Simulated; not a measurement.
# Sc on Cr(100): change of the work function, part 4 of 6

Wanted: Δφ(θ) for Sc/Cr(100), starting from the hollow site.

Plane-wave DFT, PBE, built-in PAW.

So far, work function, upper face (eV): step 2 (the clean slab) 3.70; step 3 (21 atoms, coverage 0.25 ML, cell 2x2) 2.88.

### 4. The covered slab, coverage 0.5 ML (continued)

Projected DOS per atom over height of the atomic layer and energy from the Fermi level. Layers: Cr4 Cr4 Cr4 Cr4 Cr4 Sc2 from below.

Values in states/eV, 22 rows by 6 columns, each cell a mean:
```
1.68 1.91 1.63 2.02 1.96 3.65
2.24 2.89 3.60 2.98 1.95 2.26
1.68 1.48 1.73 1.46 0.97 2.27
1.17 0.65 0.47 0.54 0.98 1.78
0.98 0.42 0.76 0.48 1.59 1.39
1.25 0.77 1.00 0.88 1.54 1.36
2.40 1.57 1.53 1.54 1.91 1.04
1.84 1.74 1.57 1.64 1.79 0.79
1.97 1.88 1.88 2.03 2.14 0.63
1.31 1.62 1.26 1.45 1.30 0.47
1.28 1.78 1.06 1.51 1.02 0.23
0.95 1.20 1.46 1.41 1.01 0.28
0.47 1.04 1.34 1.10 0.65 0.22
0.26 0.40 0.54 0.40 0.27 0.10
0.14 0.23 0.22 0.22 0.16 0.05
0.11 0.19 0.16 0.17 0.13 0.04
0.11 0.20 0.16 0.18 0.13 0.04
0.02 0.06 0.08 0.06 0.03 0.01
0.04 0.11 0.15 0.11 0.05 0.01
0.02 0.07 0.09 0.07 0.03 0.01
0.00 0.00 0.00 0.00 0.00 0.00
0.00 0.00 0.00 0.00 0.00 0.00
```
Columns: height of the atomic layer (Å) from 9 to 16.5 (not evenly spaced); rows upwards: energy from the Fermi level (eV) from -7.96 to 1.95.

Projected DOS per atom, spin up over height of the atomic layer and energy from the Fermi level. Layers: Cr4 Cr4 Cr4 Cr4 Cr4 Sc2 from below.

Ten even steps from '0' (0.00 states/eV) to '9' (2.60 states/eV), each cell a mean:
```
152439
165634
132314
220001
312021
312143
613252
513131
625361
423231
312120
323220
113110
001000
000000
000000
000000
000000
000000
000000
000000
000000
```
Columns: height of the atomic layer (Å) from 9 to 16.5 (not evenly spaced); rows upwards: energy from the Fermi level (eV) from -7.96 to 1.95.

Projected DOS per atom, spin down over height of the atomic layer and energy from the Fermi level. Layers: Cr4 Cr4 Cr4 Cr4 Cr4 Sc2 from below.

Ten even steps from '_' (0.00 states/eV) to '@' (2.17 states/eV), each cell a mean:
```
**::++--====
%%++@@++====
**::++::::==
::__....--**
______..====
..::..::::::
::++::==::..
::++--++--::
..++::++::..
__==..--..__
::++::==..__
__::::--..__
__::::::..__
__..________
____________
____________
____________
____________
____________
____________
____________
____________
```
Columns: height of the atomic layer (Å) from 9 to 16.5 (not evenly spaced); rows upwards: energy from the Fermi level (eV) from -7.96 to 1.95.

Site moment by atom:

| atom | site moment (μB) |
| --- | --- |
| Cr1 | 2.59 |
| Cr2 | -1.50 |
| Cr3 | 1.24 |
| Cr4 | -1.01 |
| Cr5 | 1.58 |
| Cr6 | 2.59 |
| Cr7 | -1.50 |
| Cr8 | 1.24 |
| Cr9 | -1.07 |
| Cr10 | 1.58 |
| Cr11 | 2.59 |
| Cr12 | -1.50 |
| Cr13 | 1.24 |
| Cr14 | -1.07 |
| Cr15 | 1.58 |
| Cr16 | 2.59 |
| Cr17 | -1.50 |
| Cr18 | 1.24 |
| Cr19 | -1.01 |
| Cr20 | 1.58 |
| Sc21 | 0.27 |
| Sc22 | 0.27 |

The relaxation took 7 steps and lowered the energy by 1.5 eV; the largest force on the free atoms ends at 0.0013 eV/Å.

The covered face has 2.59 eV, -1.11 eV against the clean one; the bare back face has moved by +0.03 eV, a measure of how thin the slab is.

### 5. Work function against coverage

This step: plane-wave DFT, PBE, built-in PAW; work function against coverage.

The runs are now put side by side.

This step gave:

```yaml
work_function_of_the_clean_face: 3.697 eV
largest_change_of_the_work_function: -1.107 eV
```

Work function of the covered face against coverage:

| coverage (adsorbates/nm²) | work function of the covered face (eV) |
| --- | --- |
| 0.00 | 3.70 |
| 3.01 | 2.88 |
| 6.03 | 2.59 |

The dipole per adsorbate comes from the change of the cell's dipole. Coverage, by row:

| coverage (1/nm²) | coverage (ML) | work function (eV) | change (eV) | dipole per adsorbate, positive end outwards (debye) | mean height of the added atoms over the highest substrate atom (Å) |
| --- | --- | --- | --- | --- | --- |
| 3.014 | 0.25 | 2.875 | -0.8219 | 0.737 | 1.738 |
| 6.028 | 0.5 | 2.59 | -1.107 | 0.501 | 1.805 |

### 6. The slab at 0.25 ML, atoms frozen

This step: plane-wave DFT, PBE, built-in PAW.

System of this step: Sc/Cr(100). The cell holds 21 atoms: 20 Cr and 1 Sc. Cell: a = 5.760 Å, b = 5.760 Å, c = 26.225 Å, α = 90.0°, β = 90.0°, γ = 90.0°. Vacuum lies along c.

To see where the charge goes, the covered slab, the bare substrate and the adsorbate layer are each run at the same frozen positions and on the same grid.

File input.yaml:

```yaml
crystal:
  lattice:
    - [5.76, 0.0, 0.0]
    - [0.0, 5.76, 0.0]
    - [0.0, 0.0, 26.2247068985]
  atoms:
    - { symbol: Cr, position: [0.0, 0.0, 0.3431878204], spin: 2.0 }
    - { symbol: Cr, position: [0.25, 0.25, 0.3980978716], spin: -2.0 }
    - { symbol: Cr, position: [0.0007591172, 0.0007591172, 0.4527477001], spin: 2.0 }
    - { symbol: Cr, position: [0.25, 0.25, 0.5105549225], spin: -2.0 }
    - { symbol: Cr, position: [-0.0050243883, -0.0050243883, 0.5594327497], spin: 2.0 }
    - { symbol: Cr, position: [0.0, 0.5, 0.3431878204], spin: 2.0 }
    - { symbol: Cr, position: [0.25, 0.75, 0.3980978716], spin: -2.0 }
    - { symbol: Cr, position: [0.0007591172, 0.4992408828, 0.4527477001], spin: 2.0 }
    - { symbol: Cr, position: [0.25, 0.75, 0.508956669], spin: -2.0 }
    - { symbol: Cr, position: [-0.0050243883, 0.5050243883, 0.5594327497], spin: 2.0 }
    - { symbol: Cr, position: [0.5, 0.0, 0.3431878204], spin: 2.0 }
    - { symbol: Cr, position: [0.75, 0.25, 0.3980978716], spin: -2.0 }
    - { symbol: Cr, position: [0.4992408828, 0.0007591172, 0.4527477001], spin: 2.0 }
    - { symbol: Cr, position: [0.75, 0.25, 0.508956669], spin: -2.0 }
    - { symbol: Cr, position: [0.5050243883, -0.0050243883, 0.5594327497], spin: 2.0 }
    - { symbol: Cr, position: [0.5, 0.5, 0.3431878204], spin: 2.0 }
    - { symbol: Cr, position: [0.75, 0.75, 0.3980978716], spin: -2.0 }
    - { symbol: Cr, position: [0.4992408828, 0.4992408828, 0.4527477001], spin: 2.0 }
    - { symbol: Cr, position: [0.75, 0.75, 0.5076720444], spin: -2.0 }
    - { symbol: Cr, position: [0.5050243883, 0.5050243883, 0.5594327497], spin: 2.0 }
    - { symbol: Sc, position: [0.25, 0.25, 0.6257193704] }
magnetization:
  spin_polarized: true
kpoints:
  mp_grid: { grid: [5, 5, 1] }
hamiltonian:
  xc: pbe
scf:
  occupations: { method: fermi_dirac, width: 0.1 }
  convergence: { dr2_threshold: 1.0e-08 }
efield:
  axis: 3
  dipole_correction: true
  ramp_position: 0.97
  ramp_width: 0.06
output:
  write_potential: true
  write_density: true
  volumetric_format: npy
```

The run is started by

```
$ dft run input.yaml --threads 4 --pin off --max-ram 12288MiB --backend cpu --events-out ev --progress --plain --runs-dir out
```

Numbers of over 12 decimals in the logs are rounded to 6 here.

The program printed:

```text
[...]
Crystal: 21 atoms, lattice volume = 870.073 Å³
Basis set: ecut = 420 eV, 17051 PW (Γ)
Bands: 199, of which v1, the nominal top of the filled ones, is band 146 counted from 1 (145 counted from 0)
Symmetry: 8 space group operations
k-points: 6 of 25
[...]
Starting moments: Σ|m| = 40 μB on 20 of 21 sites
[...]
SCF iter   1: F=—  HF=-69724.692459 eV  |F-HF|=—  |Δ(HF+E_count)|=         —  Δρ=7.38e-2 (↑7.38e-2 ↓7.13e-2)  dr2=1.44e2  dr2_m=1.69e1  M=7.465 μB ∫|m|=17.462 μB  β_m=1.00  ethr=3.10e-3  p=-0.000 e·Å  D=-2.35e-7 V/Å  ΔV_dip=0.00 eV  dr2_dipole=6.30e-1  V_vac-E_F(+/−)=6.37/6.37 eV  ⟨swp⟩=9.0  Hψ=11710  notcnv=0
[...]
SCF iter  21: F=-69677.693131 eV  HF=-69677.693131 eV  |F-HF|=1.62e-9  |Δ(HF+E_count)|=   1.76e-8  Δρ=1.51e-7 (↑1.51e-7 ↓1.46e-7)  dr2=9.78e-10  dr2_m=4.59e-11  M=14.382 μB ∫|m|=37.982 μB  ethr=1.00e-12  p=0.152 e·Å  D=3.17e-2 V/Å  ΔV_dip=-0.83 eV  dr2_dipole=1.69e-11  V_vac-E_F(+/−)=2.88/3.71 eV  ⟨swp⟩=4.0  Hψ=8197  notcnv=0
SCF 1 converged in 21 iterations: F = -69677.693131 eV  dr2 = 9.78e-10
[...]
SCF converged after 21 iterations
Magnetization: 14.3820 μB (152.6910 up, 138.3090 down)
Absolute magnetization: 37.9873 μB (∫|ρ↑−ρ↓|, with the PAW one-centre terms)
[...]
Per-site moments (μB) at R_I (Å): [(2.593238, 1.028838), (-1.500161, 1.025131), (1.230407, 1.025131), (-1.155332, 1.006923), (1.818217, 0.995548), (2.593238, 1.028838), (-1.508280, 1.027219), (1.230407, 1.025131), (-1.205803, 1.002053), (1.818217, 0.995548), (2.593238, 1.028838), (-1.508280, 1.027219), (1.230407, 1.025131), (-1.205803, 1.002053), (1.818217, 0.995548), (2.593238, 1.028838), (-1.516896, 1.028838), (1.230407, 1.025131), (-1.156549, 0.995548), (1.818217, 0.995548), (0.178546, 1.117367)]
Free energy (F): -69677.693131 eV
[...]
Internal energy: -69677.083729 eV  (E = F + TS)
E sigma→0 (E₀):  -69677.388430 eV
Entropy (-TS):   -0.609402 eV (-29.019 meV/atom)
Fermi energy:    3.193191 eV
Dipole field:    D = 0.031657 V/Å  (p = 0.152218 e·Å, saw-weighted, corrected)
Work function:   Φ+ = 2.8752 eV   Φ− = 3.7054 eV
[...]
--- Band table (eV; the first three rows and the last of 12) ---
  k-point 0 ↑: bands = [... 142 lower, 2.8049, 2.8135, 2.8235, 2.9446, 3.1433, 3.1452, 3.1464, 3.1835, ... 49 higher]
  k-point 1 ↑: bands = [... 142 lower, 2.6379, 2.7081, 2.8262, 2.8590, 2.9329, 2.9594, 3.0445, 3.1269, ... 49 higher]
  k-point 2 ↑: bands = [... 142 lower, 2.4318, 2.5212, 2.6572, 2.6656, 2.7959, 2.9140, 2.9758, 2.9884, ... 49 higher]
  k-point 5 ↓: bands = [... 142 lower, 3.7954, 3.9530, 3.9607, 4.0860, 4.0943, 4.1384, 4.1415, 4.1944, ... 49 higher]
```

The job ended after 2.5 min (4 threads of Intel Xeon Platinum 8124M at 3.00GHz (Skylake/Cascade Lake), shared host; peak memory 4.5 GiB).

Numbers from this step:

```
energy at zero smearing        : -69677.3884 eV
total moment                   : 14.38 μB
work function, upper face      : 2.875 eV
work function, lower face      : 3.705 eV
dipole along the normal        : 0.1522 e·Å
step between the vacuum levels : -0.8302 eV
```

The work function of the upper face is 2.88 eV.

### 7. The substrate of the 0.25 ML cell alone

System of this step: Sc/Cr(100), substrate alone, atoms held. The cell holds 20 atoms: 20 Cr. Its edges and angles: a = 5.760 Å, b = 5.760 Å, c = 26.225 Å, α = 90.0°, β = 90.0°, γ = 90.0°. Vacuum lies along c.

The second part, atoms unmoved.

File input.yaml:

```yaml
crystal:
  lattice:
    - [5.76, 0.0, 0.0]
    - [0.0, 5.76, 0.0]
    - [0.0, 0.0, 26.2247068985]
  atoms:
    - { symbol: Cr, position: [0.0, 0.0, 0.3431878204], spin: 2.59 }
    - { symbol: Cr, position: [0.25, 0.25, 0.3980978716], spin: -1.5 }
    - { symbol: Cr, position: [0.0007591172, 0.0007591172, 0.4527477001], spin: 1.23 }
    - { symbol: Cr, position: [0.25, 0.25, 0.5105549225], spin: -1.16 }
    - { symbol: Cr, position: [-0.0050243883, -0.0050243883, 0.5594327497], spin: 1.82 }
    - { symbol: Cr, position: [0.0, 0.5, 0.3431878204], spin: 2.59 }
    - { symbol: Cr, position: [0.25, 0.75, 0.3980978716], spin: -1.51 }
    - { symbol: Cr, position: [0.0007591172, 0.4992408828, 0.4527477001], spin: 1.23 }
    - { symbol: Cr, position: [0.25, 0.75, 0.508956669], spin: -1.21 }
    - { symbol: Cr, position: [-0.0050243883, 0.5050243883, 0.5594327497], spin: 1.82 }
    - { symbol: Cr, position: [0.5, 0.0, 0.3431878204], spin: 2.59 }
    - { symbol: Cr, position: [0.75, 0.25, 0.3980978716], spin: -1.51 }
    - { symbol: Cr, position: [0.4992408828, 0.0007591172, 0.4527477001], spin: 1.23 }
    - { symbol: Cr, position: [0.75, 0.25, 0.508956669], spin: -1.21 }
    - { symbol: Cr, position: [0.5050243883, -0.0050243883, 0.5594327497], spin: 1.82 }
    - { symbol: Cr, position: [0.5, 0.5, 0.3431878204], spin: 2.59 }
    - { symbol: Cr, position: [0.75, 0.75, 0.3980978716], spin: -1.52 }
    - { symbol: Cr, position: [0.4992408828, 0.4992408828, 0.4527477001], spin: 1.23 }
    - { symbol: Cr, position: [0.75, 0.75, 0.5076720444], spin: -1.16 }
    - { symbol: Cr, position: [0.5050243883, 0.5050243883, 0.5594327497], spin: 1.82 }
magnetization:
  spin_polarized: true
kpoints:
  mp_grid: { grid: [5, 5, 1] }
hamiltonian:
  xc: pbe
scf:
  occupations: { method: fermi_dirac, width: 0.1 }
  convergence: { dr2_threshold: 1.0e-08 }
efield:
  axis: 3
  dipole_correction: true
  ramp_position: 0.97
  ramp_width: 0.06
output:
  write_potential: true
  write_density: true
  volumetric_format: npy
```

The program printed:

```text
[...]
Crystal: 20 atoms, lattice volume = 870.073 Å³
Basis set: ecut = 420 eV, 17051 PW (Γ)
Bands: 189, of which v1, the nominal top of the filled ones, is band 140 counted from 1 (139 counted from 0)
Symmetry: 8 space group operations
k-points: 6 of 25
[...]
Starting moments: Σ|m| = 33.34 μB on 20 of 20 sites
[...]
SCF iter   1: F=—  HF=-67584.967827 eV  |F-HF|=—  |Δ(HF+E_count)|=         —  Δρ=6.67e-2 (↑6.67e-2 ↓5.77e-2)  dr2=1.40e2  dr2_m=6.25e0  M=9.422 μB ∫|m|=18.493 μB  β_m=1.00  ethr=3.10e-3  p=-0.000 e·Å  D=-2.35e-7 V/Å  ΔV_dip=0.00 eV  dr2_dipole=1.46e-1  V_vac-E_F(+/−)=6.26/6.26 eV  ⟨swp⟩=9.6  Hψ=11059  notcnv=0
[...]
SCF iter  17: F=-67542.140833 eV  HF=-67542.140833 eV  |F-HF|=1.89e-10  |Δ(HF+E_count)|=   1.73e-8  Δρ=1.61e-7 (↑1.43e-7 ↓1.61e-7)  dr2=8.25e-10  dr2_m=7.17e-11  M=15.847 μB ∫|m|=41.265 μB  ethr=1.00e-12  p=-0.003 e·Å  D=-6.84e-4 V/Å  ΔV_dip=0.02 eV  dr2_dipole=3.68e-11  V_vac-E_F(+/−)=3.71/3.69 eV  ⟨swp⟩=8.8  Hψ=9914  notcnv=0
SCF 1 converged in 17 iterations: F = -67542.140833 eV  dr2 = 8.25e-10
[...]
SCF converged after 17 iterations
Magnetization: 15.8473 μB (147.9236 up, 132.0764 down)
Absolute magnetization: 41.2646 μB (∫|ρ↑−ρ↓|, with the PAW one-centre terms)
[...]
Per-site moments (μB) at R_I (Å): [(2.592768, 1.028838), (-1.509862, 1.025131), (1.269950, 1.025131), (-1.428737, 1.006923), (2.313186, 0.995548), (2.592768, 1.028838), (-1.520465, 1.027219), (1.269950, 1.025131), (-1.382495, 1.002053), (2.313186, 0.995548), (2.592768, 1.028838), (-1.520465, 1.027219), (1.269950, 1.025131), (-1.382495, 1.002053), (2.313186, 0.995548), (2.592768, 1.028838), (-1.530444, 1.028838), (1.269950, 1.025131), (-1.338627, 0.995548), (2.313186, 0.995548)]
Free energy (F): -67542.140833 eV
[...]
Internal energy: -67541.666757 eV  (E = F + TS)
E sigma→0 (E₀):  -67541.903795 eV
Entropy (-TS):   -0.474076 eV (-23.704 meV/atom)
Fermi energy:    2.578783 eV
Dipole field:    D = -0.000680 V/Å  (p = -0.003271 e·Å, saw-weighted, corrected)
Work function:   Φ+ = 3.7062 eV   Φ− = 3.6883 eV
[...]
--- Band table (eV; the first three rows and the last of 12) ---
  k-point 0 ↑: bands = [... 136 lower, 1.7515, 1.8405, 2.2011, 2.3289, 2.3321, 2.4447, 2.4456, 2.5337, ... 45 higher]
  k-point 1 ↑: bands = [... 136 lower, 1.9403, 1.9542, 2.0923, 2.1179, 2.2513, 2.2843, 2.2938, 2.3639, ... 45 higher]
  k-point 2 ↑: bands = [... 136 lower, 1.7328, 1.7574, 1.7895, 1.9827, 2.0068, 2.1263, 2.3126, 2.3296, ... 45 higher]
  k-point 5 ↓: bands = [... 136 lower, 3.4746, 3.4758, 3.5033, 3.5478, 3.5518, 3.6098, 3.6122, 3.6670, ... 45 higher]
```

Elapsed: 2 min, on 4 threads; peak memory 4.3 GiB; 7.2 min of CPU time.

This step gave:

```yaml
energy_at_zero_smearing: -67541.9038 eV
total_moment: 15.85 μB
work_function_upper_face: 3.706 eV
dipole_along_the_normal: -0.003271 e·Å
```

Site moment by atom:

| atom | site moment (μB) |
| --- | --- |
| Cr1 | 2.59 |
| Cr2 | -1.51 |
| Cr3 | 1.27 |
| Cr4 | -1.43 |
| Cr5 | 2.31 |
| Cr6 | 2.59 |
| Cr7 | -1.52 |
| Cr8 | 1.27 |
| Cr9 | -1.38 |
| Cr10 | 2.31 |
| Cr11 | 2.59 |
| Cr12 | -1.52 |
| Cr13 | 1.27 |
| Cr14 | -1.38 |
| Cr15 | 2.31 |
| Cr16 | 2.59 |
| Cr17 | -1.53 |
| Cr18 | 1.27 |
| Cr19 | -1.34 |
| Cr20 | 2.31 |

The work function of the upper face is 3.71 eV.

[end of part 4 of 6]

[Logs are printed without paths, hosts, clocks, repeated set-up lines and the standing remarks that a program may print on its own settings, such as how far it seeks lower states.]

[Hosts, paths, dates, database ids (printed as entryN), source tags and the programs' standing remarks are cut or masked in the printed files.]

[Maps of the electrostatic potential energy from the program leave out the sawtooth potential of an applied field or a dipole correction, so their vacuum need not be flat; planar profiles and work functions include it.]
